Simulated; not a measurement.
**Simulated STM of Ni(100)-(2x1) missing row**

Wanted: filled- and empty-state images of Ni(100)-(2x1) missing row.

Method: plane-wave DFT, PBE, built-in PAW, in the first sound run; inputs show where later runs differ.

**1. Starting point**

The cell holds 7 atoms: 7 Ni. Cell: a = 4.978 Å, b = 2.489 Å, c = 22.280 Å, α = 90.0°, β = 90.0°, γ = 90.0°. Vacuum lies along c.

**2. Relaxing the slab**

The structure is relaxed first, because levels and dipoles at a surface follow the positions of the outer atoms.

The input, input.yaml:

```yaml
crystal:
  lattice:
    - [4.9780317396, 0.0, 0.0]
    - [0.0, 2.4890158698, 0.0]
    - [0.0, 0.0, 22.28]
  atoms:
    - { symbol: Ni, position: [0.25, 0.5, 0.381508079], spin: 0.7 }
    - { symbol: Ni, position: [0.75, 0.5, 0.381508079], spin: 0.7 }
    - { symbol: Ni, position: [0.0, 0.0, 0.460502693], spin: 0.7 }
    - { symbol: Ni, position: [0.5, 0.0, 0.460502693], spin: 0.7 }
    - { symbol: Ni, position: [0.25, 0.5, 0.539497307], spin: 0.7 }
    - { symbol: Ni, position: [0.75, 0.5, 0.539497307], spin: 0.7 }
    - { symbol: Ni, position: [0.0, 0.0, 0.618491921], spin: 0.7 }
magnetization:
  spin_polarized: true
kpoints:
  mp_grid: { grid: [6, 11, 1] }
hamiltonian:
  xc: pbe
scf:
  occupations: { method: fermi_dirac, width: 0.1 }
  convergence: { dr2_threshold: 1.0e-08 }
efield:
  axis: 3
  dipole_correction: true
  ramp_position: 0.97
  ramp_width: 0.06
relax:
  f_tol: 0.015
  max_steps: 90
  constraints: [{ sites: [0, 1, 2, 3] }]
output:
  write_potential: true
  write_density: true
  volumetric_format: npy
```

Started as:

```bash
> dft run input.yaml --threads 4 --pin off --max-ram 6144MiB --backend cpu --events-out ev --progress --plain --runs-dir out
```

Numbers of over 12 decimals in the logs are rounded to 6 here.

The program printed:

```text
Engine: dft, aarch64-unknown-linux-gnu
Pseudopotentials: kind: paw
Pseudopotential: Ni, paw, valence charge 18, recommended cutoff 420 eV (normal), Ni.paw
Functional definition: PBE
  parameter kappa = 0.804
  parameter beta = 0.066725
  exchange = pbe_x(kappa = kappa, mu = beta*pi^2/3)
  correlation = pbe_c(beta = beta)
Crystal: 7 atoms, lattice volume = 276.058 Å³
Basis set: ecut = 420 eV, 5415 PW (Γ), exchange–correlation on 72×36×300 points (8 copies of the dense FFT grid, shifted against one another)
Bands: 79, of which v1, the nominal top of the filled ones, is band 63 counted from 1 (62 counted from 0)
Symmetry: 4 space group operations
k-points: 24 of 66
Non-local potential: Ni, projectors of the file, l = 0: 3, l = 1: 2, l = 2: 3, l = 3: 1
PAW form: soft (Blöchl's): semilocal exchange-correlation on the pseudo side does not see the compensation charge
PAW one-centre angular grid: Ni, 590 points (default); XC on 64 Gauss nodes
Initial density: superposition of atomic densities (neutral atoms: chi_scale 0, normalization atom)
Starting moments: Σ|m| = 4.9 μB on 7 of 7 sites
Initial wavefunctions: pseudopotential atomic-orbital guess
Functional: x = pbe(κ = 0.804, μ = 0.219515), c = pbe(β = 0.066725)
SCF iter   1: F=—  HF=-40867.328733 eV  |F-HF|=—  |Δ(HF+E_count)|=         —  Δρ=2.08e-2 (↑1.74e-2 ↓2.08e-2)  dr2=7.55e0  dr2_m=4.94e-1  M=5.300 μB ∫|m|=5.542 μB  β_m=1.00  ethr=3.10e-3  p=0.000 e·Å  D=3.34e-8 V/Å  ΔV_dip=-0.00 eV  dr2_dipole=7.50e-2  V_vac-E_F(+/−)=7.05/7.05 eV  ⟨swp⟩=11.0  Hψ=19516  notcnv=0  defer=99
Mixer restart at iter 1: flushing history
efield: sawtooth ramp at fractional position 0.9700 (set: `efield.ramp_position`, or a place that a band, a saddle search or an elastic batch's reference lends), width 0.0600; the density the first Hamiltonian is built on has a dipole p = 0.000 e·Å; the dipole correction subtracts the counter field D = 3.34e-8 V/Å, which shifts the + side's vacuum level by -0.00 eV against the − side's; the planar-averaged density in the ramp window peaks in size at 2.3e-5 e/Å³
preconditioner: auto → LDOS  [metal: Δε(μ)=0.005 eV  Ē_g=6.765 eV  σ=0.100 eV  W_gap=0.01  n_scr=46 (ndim 8)  ℏωp=18.7 eV  f_vac=0.634  D(μ)=15.41/eV (n_scr^D=160)]
spin=Collinear: LDOS preconditioning applied to the charge; magnetization (m = ρ↑ − ρ↓) channel mixes plain (no charge-response kernel on spin).
SCF iter   2: F=—  HF=-40868.726824 eV  |F-HF|=—  |Δ(HF+E_count)|=    1.40e0  Δρ=1.22e-2 (↑1.22e-2 ↓9.64e-3)  dr2=1.79e0  dr2_m=1.22e-2  M=5.265 μB ∫|m|=5.721 μB  β_m=0.35  ethr=3.10e-3  p=0.016 e·Å  D=1.05e-2 V/Å  ΔV_dip=-0.24 eV  dr2_dipole=3.38e-2  V_vac-E_F(+/−)=5.98/6.21 eV  ⟨swp⟩=3.0  Hψ=6514  notcnv=0  defer=168
density mixer auto → msr1: a metal under ldos (density of states about μ 3.94 of a free-electron gas's, 46 screened modes)
SCF iter   3: F=—  HF=-40871.759302 eV  |F-HF|=—  |Δ(HF+E_count)|=    3.03e0  Δρ=4.65e-3 (↑3.36e-3 ↓4.65e-3)  dr2=2.31e-1  dr2_m=4.42e-3  M=5.276 μB ∫|m|=5.824 μB  β_m=0.44  ethr=1.42e-3  p=0.025 e·Å  D=1.67e-2 V/Å  ΔV_dip=-0.37 eV  dr2_dipole=6.88e-3  V_vac-E_F(+/−)=5.26/5.63 eV  ⟨swp⟩=3.2  Hψ=6231  notcnv=0  defer=171
SCF iter   4: F=—  HF=-40873.600551 eV  |F-HF|=—  |Δ(HF+E_count)|=         —  Δρ=5.69e-3 (↑3.91e-3 ↓5.69e-3)  dr2=1.67e-1  dr2_m=6.45e-3  M=5.238 μB ∫|m|=5.874 μB  β_m=0.44  ethr=1.83e-4  p=0.032 e·Å  D=2.11e-2 V/Å  ΔV_dip=-0.47 eV  dr2_dipole=6.49e-4  V_vac-E_F(+/−)=4.77/5.24 eV  ⟨swp⟩=2.8  Hψ=6410  notcnv=0  defer=179
SCF iter   5: F=—  HF=-40874.142082 eV  |F-HF|=—  |Δ(HF+E_count)|=   5.42e-1  Δρ=4.06e-3 (↑1.23e-3 ↓4.06e-3)  dr2=4.97e-2  dr2_m=8.66e-3  M=5.113 μB ∫|m|=5.766 μB  β_m=0.72  ethr=1.32e-4  p=0.033 e·Å  D=2.16e-2 V/Å  ΔV_dip=-0.48 eV  dr2_dipole=2.95e-4  V_vac-E_F(+/−)=4.61/5.09 eV  ⟨swp⟩=2.1  Hψ=6053  notcnv=0  defer=185
SCF iter   6: F=—  HF=-40874.332433 eV  |F-HF|=—  |Δ(HF+E_count)|=   1.90e-1  Δρ=3.37e-3 (↑1.31e-3 ↓3.37e-3)  dr2=3.73e-2  dr2_m=3.63e-3  M=4.973 μB ∫|m|=5.632 μB  β_m=0.85  ethr=3.94e-5  p=0.034 e·Å  D=2.21e-2 V/Å  ΔV_dip=-0.49 eV  dr2_dipole=4.91e-4  V_vac-E_F(+/−)=4.46/4.95 eV  ⟨swp⟩=2.1  Hψ=6260  notcnv=0  defer=197
SCF iter   7: F=—  HF=-40874.332891 eV  |F-HF|=—  |Δ(HF+E_count)|=   4.59e-4  Δρ=1.34e-3 (↑1.34e-3 ↓1.31e-3)  dr2=1.30e-2  dr2_m=2.39e-4  M=4.966 μB ∫|m|=5.623 μB  β_m=0.66  ethr=2.96e-5  p=0.034 e·Å  D=2.24e-2 V/Å  ΔV_dip=-0.50 eV  dr2_dipole=2.17e-5  V_vac-E_F(+/−)=4.39/4.89 eV  ⟨swp⟩=2.3  Hψ=6680  notcnv=0  defer=205
SCF iter   8: F=—  HF=-40874.330037 eV  |F-HF|=—  |Δ(HF+E_count)|=   2.85e-3  Δρ=4.81e-4 (↑1.75e-4 ↓4.81e-4)  dr2=6.01e-4  dr2_m=2.12e-4  M=4.964 μB ∫|m|=5.620 μB  β_m=0.72  ethr=1.03e-5  p=0.035 e·Å  D=2.27e-2 V/Å  ΔV_dip=-0.50 eV  dr2_dipole=1.63e-5  V_vac-E_F(+/−)=4.40/4.90 eV  ⟨swp⟩=2.1  Hψ=5926  notcnv=0  defer=196
SCF iter   9: F=—  HF=-40874.330004 eV  |F-HF|=—  |Δ(HF+E_count)|=   3.32e-5  Δρ=2.09e-4 (↑1.61e-4 ↓2.09e-4)  dr2=5.35e-5  dr2_m=7.22e-5  M=4.963 μB ∫|m|=5.620 μB  β_m=0.86  ethr=4.77e-7  p=0.035 e·Å  D=2.32e-2 V/Å  ΔV_dip=-0.52 eV  dr2_dipole=2.16e-7  V_vac-E_F(+/−)=4.37/4.89 eV  ⟨swp⟩=3.0  Hψ=6107  notcnv=0  defer=197
SCF iter  10: F=—  HF=-40874.330054 eV  |F-HF|=—  |Δ(HF+E_count)|=   4.96e-5  Δρ=1.74e-4 (↑1.40e-4 ↓1.74e-4)  dr2=1.73e-4  dr2_m=2.95e-6  M=4.963 μB ∫|m|=5.620 μB  β_m=0.86  ethr=4.24e-8  p=0.035 e·Å  D=2.32e-2 V/Å  ΔV_dip=-0.52 eV  dr2_dipole=1.05e-5  V_vac-E_F(+/−)=4.36/4.88 eV  ⟨swp⟩=2.1  Hψ=6905  notcnv=0  defer=199
SCF iter  11: F=—  HF=-40874.330013 eV  |F-HF|=—  |Δ(HF+E_count)|=   4.06e-5  Δρ=6.10e-5 (↑5.75e-5 ↓6.10e-5)  dr2=2.45e-5  dr2_m=1.95e-7  M=4.962 μB ∫|m|=5.620 μB  β_m=0.68  ethr=4.24e-8  p=0.036 e·Å  D=2.34e-2 V/Å  ΔV_dip=-0.52 eV  dr2_dipole=3.42e-9  V_vac-E_F(+/−)=4.36/4.89 eV  ⟨swp⟩=2.0  Hψ=6769  notcnv=0  defer=198
SCF iter  12: F=—  HF=-40874.330008 eV  |F-HF|=—  |Δ(HF+E_count)|=   5.09e-6  Δρ=2.47e-5 (↑1.39e-5 ↓2.47e-5)  dr2=3.57e-6  dr2_m=2.88e-7  M=4.962 μB ∫|m|=5.620 μB  β_m=0.55  ethr=1.95e-8  p=0.036 e·Å  D=2.35e-2 V/Å  ΔV_dip=-0.52 eV  dr2_dipole=1.54e-7  V_vac-E_F(+/−)=4.36/4.88 eV  ⟨swp⟩=2.2  Hψ=6697  notcnv=0  defer=199
SCF iter  13: F=—  HF=-40874.330009 eV  |F-HF|=—  |Δ(HF+E_count)|=   6.92e-7  Δρ=6.66e-6 (↑2.85e-6 ↓6.66e-6)  dr2=1.06e-7  dr2_m=4.59e-8  M=4.963 μB ∫|m|=5.620 μB  β_m=0.71  ethr=2.83e-9  p=0.036 e·Å  D=2.35e-2 V/Å  ΔV_dip=-0.52 eV  dr2_dipole=1.69e-8  V_vac-E_F(+/−)=4.36/4.88 eV  ⟨swp⟩=2.6  Hψ=5748  notcnv=0  defer=199
[...]
SCF iter   4: F=—  HF=-40874.431386 eV  |F-HF|=—  |Δ(HF+E_count)|=   4.44e-5  Δρ=1.14e-4 (↑1.14e-4 ↓8.17e-5)  dr2=3.11e-5  dr2_m=7.49e-6  M=4.923 μB ∫|m|=5.568 μB  β_m=0.45  ethr=7.36e-8  p=0.031 e·Å  D=2.00e-2 V/Å  ΔV_dip=-0.45 eV  dr2_dipole=1.25e-10  V_vac-E_F(+/−)=4.44/4.89 eV  ⟨swp⟩=2.3  Hψ=5912  notcnv=0  defer=195
SCF iter   5: F=—  HF=-40874.431405 eV  |F-HF|=—  |Δ(HF+E_count)|=   1.95e-5  Δρ=4.08e-5 (↑4.08e-5 ↓3.67e-5)  dr2=4.62e-6  dr2_m=2.46e-6  M=4.922 μB ∫|m|=5.567 μB  β_m=0.64  ethr=2.47e-8  p=0.030 e·Å  D=2.00e-2 V/Å  ΔV_dip=-0.44 eV  dr2_dipole=1.95e-7  V_vac-E_F(+/−)=4.44/4.89 eV  ⟨swp⟩=2.0  Hψ=5418  notcnv=0  defer=195
SCF iter   6: F=—  HF=-40874.431411 eV  |F-HF|=—  |Δ(HF+E_count)|=   5.45e-6  Δρ=2.03e-5 (↑2.02e-5 ↓2.03e-5)  dr2=2.02e-6  dr2_m=5.98e-7  M=4.921 μB ∫|m|=5.566 μB  β_m=0.69  ethr=3.66e-9  p=0.030 e·Å  D=1.99e-2 V/Å  ΔV_dip=-0.44 eV  dr2_dipole=4.01e-7  V_vac-E_F(+/−)=4.45/4.89 eV  ⟨swp⟩=2.0  Hψ=5506  notcnv=0  defer=195
SCF iter   7: F=—  HF=-40874.431412 eV  |F-HF|=—  |Δ(HF+E_count)|=   1.12e-6  Δρ=1.05e-5 (↑9.47e-6 ↓1.05e-5)  dr2=5.51e-7  dr2_m=1.03e-7  M=4.921 μB ∫|m|=5.566 μB  β_m=0.67  ethr=1.60e-9  p=0.030 e·Å  D=1.98e-2 V/Å  ΔV_dip=-0.44 eV  dr2_dipole=1.20e-8  V_vac-E_F(+/−)=4.45/4.89 eV  ⟨swp⟩=2.0  Hψ=5614  notcnv=0  defer=195
SCF iter   8: F=—  HF=-40874.431412 eV  |F-HF|=—  |Δ(HF+E_count)|=   9.68e-8  Δρ=6.16e-6 (↑4.44e-6 ↓6.16e-6)  dr2=1.93e-7  dr2_m=2.12e-8  M=4.921 μB ∫|m|=5.565 μB  β_m=0.57  ethr=4.37e-10  p=0.030 e·Å  D=1.98e-2 V/Å  ΔV_dip=-0.44 eV  dr2_dipole=7.17e-9  V_vac-E_F(+/−)=4.45/4.89 eV  ⟨swp⟩=2.5  Hψ=6955  notcnv=0  defer=195
SCF iter   9: F=—  HF=-40874.431412 eV  |F-HF|=—  |Δ(HF+E_count)|=   1.75e-9  Δρ=2.04e-6 (↑2.04e-6 ↓2.01e-6)  dr2=1.84e-8  dr2_m=8.00e-9  M=4.921 μB ∫|m|=5.565 μB  β_m=0.70  ethr=1.54e-10  p=0.030 e·Å  D=1.98e-2 V/Å  ΔV_dip=-0.44 eV  dr2_dipole=6.98e-10  V_vac-E_F(+/−)=4.45/4.89 eV  ⟨swp⟩=2.1  Hψ=5824  notcnv=0  defer=195
SCF iter  10: F=—  HF=-40874.431412 eV  |F-HF|=—  |Δ(HF+E_count)|=   1.81e-8  Δρ=9.81e-7 (↑9.30e-7 ↓9.81e-7)  dr2=4.24e-9  dr2_m=7.23e-10  M=4.921 μB ∫|m|=5.565 μB  β_m=0.63  ethr=1.46e-11  p=0.030 e·Å  D=1.98e-2 V/Å  ΔV_dip=-0.44 eV  dr2_dipole=5.97e-13  V_vac-E_F(+/−)=4.45/4.89 eV  ⟨swp⟩=2.8  Hψ=6819  notcnv=0  defer=195
SCF iter  11: F=—  HF=-40874.431412 eV  |F-HF|=—  |Δ(HF+E_count)|=   1.04e-9  Δρ=2.97e-7 (↑2.70e-7 ↓2.97e-7)  dr2=9.88e-10  dr2_m=1.09e-10  M=4.921 μB ∫|m|=5.565 μB  β_m=0.62  ethr=3.37e-12  p=0.030 e·Å  D=1.98e-2 V/Å  ΔV_dip=-0.44 eV  dr2_dipole=2.90e-10  V_vac-E_F(+/−)=4.45/4.89 eV  ⟨swp⟩=2.0  Hψ=5737  notcnv=0  defer=195
SCF iter  12: F=—  HF=-40874.431412 eV  |F-HF|=—  |Δ(HF+E_count)|=   1.26e-9  Δρ=2.41e-7 (↑2.41e-7 ↓1.54e-7)  dr2=5.09e-10  dr2_m=7.14e-11  M=4.921 μB ∫|m|=5.565 μB  β_m=0.66  ethr=1.00e-12  p=0.030 e·Å  D=1.98e-2 V/Å  ΔV_dip=-0.44 eV  dr2_dipole=1.93e-10  V_vac-E_F(+/−)=4.45/4.89 eV  ⟨swp⟩=2.0  Hψ=5397  notcnv=0  defer=195
SCF iter  13: F=—  HF=-40874.431412 eV  |F-HF|=—  |Δ(HF+E_count)|=         —  Δρ=1.79e-7 (↑1.71e-7 ↓1.79e-7)  dr2=2.57e-10  dr2_m=5.57e-11  M=4.921 μB ∫|m|=5.565 μB  β_m=0.66  ethr=1.00e-12  p=0.030 e·Å  D=1.98e-2 V/Å  ΔV_dip=-0.44 eV  dr2_dipole=8.05e-11  V_vac-E_F(+/−)=4.45/4.89 eV  ⟨swp⟩=1.1  Hψ=3845  notcnv=0  defer=195
Mixer restart at iter 13: flushing history
SCF iter  14: F=-40874.431412 eV  HF=-40874.431412 eV  |F-HF|=8.95e-10  |Δ(HF+E_count)|=  8.37e-10  Δρ=4.78e-7 (↑1.68e-7 ↓4.78e-7)  dr2=1.50e-9  dr2_m=2.23e-10  M=4.921 μB ∫|m|=5.565 μB  ethr=1.00e-12  p=0.030 e·Å  D=1.98e-2 V/Å  ΔV_dip=-0.44 eV  dr2_dipole=3.41e-10  V_vac-E_F(+/−)=4.45/4.89 eV  ⟨swp⟩=6.0  Hψ=21668  notcnv=0
SCF 5 converged in 14 iterations: F = -40874.431412 eV  dr2 = 1.50e-9
relax step   5: F+E_penalty+E_count = -40874.43141182 eV  Δ(F+E_penalty+E_count) = -7.098e-4 eV  max|allowed force component| = 7.558e-3 eV/Å  Δτ_max = 0.0075 Å  (14 SCF iters, accepted)
NSCF: frozen V_eff on 24 k-points
the band table was solved once a step of the walk had ended and its energy, with any forces and stress, was formed, with the checks that follow a solve (20129 applications of the Hamiltonian). They found nothing against the state; the energy, forces and stress were not computed again (output.eigenvalues in the input reference)
WARN: The output density's exchange-correlation potential varies sharply where the density is thin. Do not read a vacuum level from v_tot or v_xc, or from such a field of the output density. On a cell that repeats whose density bears no net charge and no dipole along the vacuum's axis use v_es (v_loc + v_h of the components); under efield.dipole_correction with no amplitude use v_es + v_field, which holds any externa [...]
SCF converged after 14 iterations
Magnetization: 4.9208 μB (65.4604 up, 60.5396 down)
Absolute magnetization: 5.5702 μB (∫|ρ↑−ρ↓|, with the PAW one-centre terms)
Spin contamination: 0.0728 ħ² per cell (⟨S²⟩ above its minimum at these occupations)
Per-site moments (μB) at R_I (Å): [(0.758956, 1.026719), (0.758956, 1.026719), (0.732829, 1.026719), (0.638238, 1.018448), (0.742881, 0.979425), (0.742881, 0.979425), (0.797248, 0.979425)]
Free energy (F): -40874.431412 eV
Harris-Foulkes:  -40874.431412 eV  (|F-HF|=8.95e-10)
Internal energy: -40874.022976 eV  (E = F + TS)
E sigma→0 (E₀):  -40874.227194 eV
Entropy (-TS):   -0.408436 eV (-58.348 meV/atom)
Fermi energy:    1.689358 eV
Dipole field:    D = 0.019817 V/Å  (p = 0.030233 e·Å, saw-weighted, corrected)
Work function:   Φ+ = 4.4484 eV   Φ− = 4.8900 eV
Levels:          The Fermi level and band energies are counted from a zero that moves with the ramp; work functions are not
--- Per-component energies (eV) ---
  E_band       = -4038.036526
  E_kinetic    = 1969.853078
  E_local      = -250478.794071  (includes V_loc(G=0)·N_el)
  E_nonlocal   = 4465.604505
  E_hartree    = 122229.728494
  E_xc         = -585.754084
  E_vxc        = -754.592184  (∫ρ·V_xc dr)
  E_paw        = -11421.227269  (= ΣΔE_a)
  E_vpaw       = -3700.584490  (= ΣTr[D̂ρ^β])
  E_aug_tail   = 0.003637  (compensation charges beyond the density's cutoff)
  E_efield     = 0.000300  (sawtooth field / dipole correction)
  E_vefield    = 1.013861  (∫n·V_field dr)
  E_ewald      = 92946.562435
  E_smearing   = -0.408436  (= −TS)
  E_closure    = -0.000000  (closes the sum)
  Σ components = -40874.431412   (vs F -40874.431412, Δ=0.00e0)
--- Forces (eV/Å), atoms counted from 1 ---
  atom   1  Ni    -0.01672823     0.00000000     0.30901897
  atom   2  Ni     0.01672823     0.00000000     0.30901897
  atom   3  Ni     0.00000000     0.00000000    -0.34178530
  atom   4  Ni     0.00000000     0.00000000    -0.28578839
  atom   5  Ni     0.00203337     0.00000000     0.00099804
  atom   6  Ni    -0.00203337     0.00000000     0.00099804
  atom   7  Ni     0.00000000     0.00000000     0.00755818
  max |Σ_I F_I| component: 1.85e-5 eV/Å
--- Band table (eV; the first three rows and the last of 48) ---
  k-point 0 ↑: bands = [... 59 lower, 0.8067, 0.9321, 0.9548, 1.0811, 1.0868, 1.1351, 1.1523, 2.1768, ... 12 higher]
  k-point 1 ↑: bands = [... 59 lower, 0.8382, 0.8475, 0.9002, 0.9952, 1.0272, 1.0593, 1.1499, 2.6468, ... 12 higher]
  k-point 2 ↑: bands = [... 59 lower, 0.7366, 0.8330, 0.9520, 1.0089, 1.0850, 1.1831, 1.3854, 3.2772, ... 12 higher]
  k-point 23 ↓: bands = [... 59 lower, 1.8871, 1.9294, 1.9537, 1.9940, 3.1337, 3.2760, 4.1502, 4.7280, ... 12 higher]
--- Relaxed structure (5 steps of the walk, 4 accepted, 0 SCFs on fresh bases) ---
  F+E_penalty+E_count = -40874.43141182 eV   max|allowed force component| = 7.558e-3 eV/Å
  atoms:
    - { symbol: Ni, position: [0.25, 0.5, 0.381508079] }
    - { symbol: Ni, position: [0.750000, 0.5, 0.381508079] }
    - { symbol: Ni, position: [0.0, 0.0, 0.460503] }
    - { symbol: Ni, position: [0.5, 0.0, 0.460503] }
    - { symbol: Ni, position: [0.257871, 0.5, 0.539454] }
    - { symbol: Ni, position: [0.742129, 0.5, 0.539454] }
    - { symbol: Ni, position: [0.0, 0.0, 0.609577] }
```

Wall time 2.7 min (4 threads of Arm Neoverse V2, shared host); peak memory 1.2 GiB.

Step by step:

```
step  energy less that of the first step (eV)  largest force component (eV/Å)
   1                                   0.0000                          0.9726
   2                                  -0.0617                          0.6130
   3                                  -0.1007                          0.0904
   4                                  -0.1005                          0.0649
   5                                  -0.1014                          0.0076
```

Relaxation step 4 was tried and not accepted.

The run keeps the 4 symmetry operations that it works with, so distortions that break them were not tested.

The atoms that moved most (Å):

```
atom      dx     dy      dz  length
 Ni7   0.000  0.000  -0.199   0.199
 Ni5   0.039  0.000  -0.001   0.039
 Ni6  -0.039  0.000  -0.001   0.039
```

Numbers from this step:

```
energy at zero smearing        : -40874.2272 eV
total moment                   : 4.921 μB
site moments                   : 0.7590, 0.7590, 0.7328, 0.6382, 0.7429, 0.7429, 0.7972 μB
work function, upper face      : 4.448 eV
work function, lower face      : 4.890 eV
dipole along the normal        : 0.03023 e·Å
step between the vacuum levels : -0.4415 eV
```

Site moment by atom:

```
atom  site moment (μB)
 Ni1             0.759
 Ni2             0.759
 Ni3             0.733
 Ni4             0.638
 Ni5             0.743
 Ni6             0.743
 Ni7             0.797
```

The relaxation took 5 steps and lowered the energy by 0.10 eV; the largest force on the free atoms ends at 0.0076 eV/Å.

The work function of the upper face is 4.45 eV.

(Continued in part 2 of 3.)

[Logs are printed without paths, hosts, clocks, repeated set-up lines and the standing remarks that a program may print on its own settings, such as how far it seeks lower states.]

[Hosts, paths, dates, database ids (printed as entryN), source tags and the programs' standing remarks are cut or masked in the printed files.]
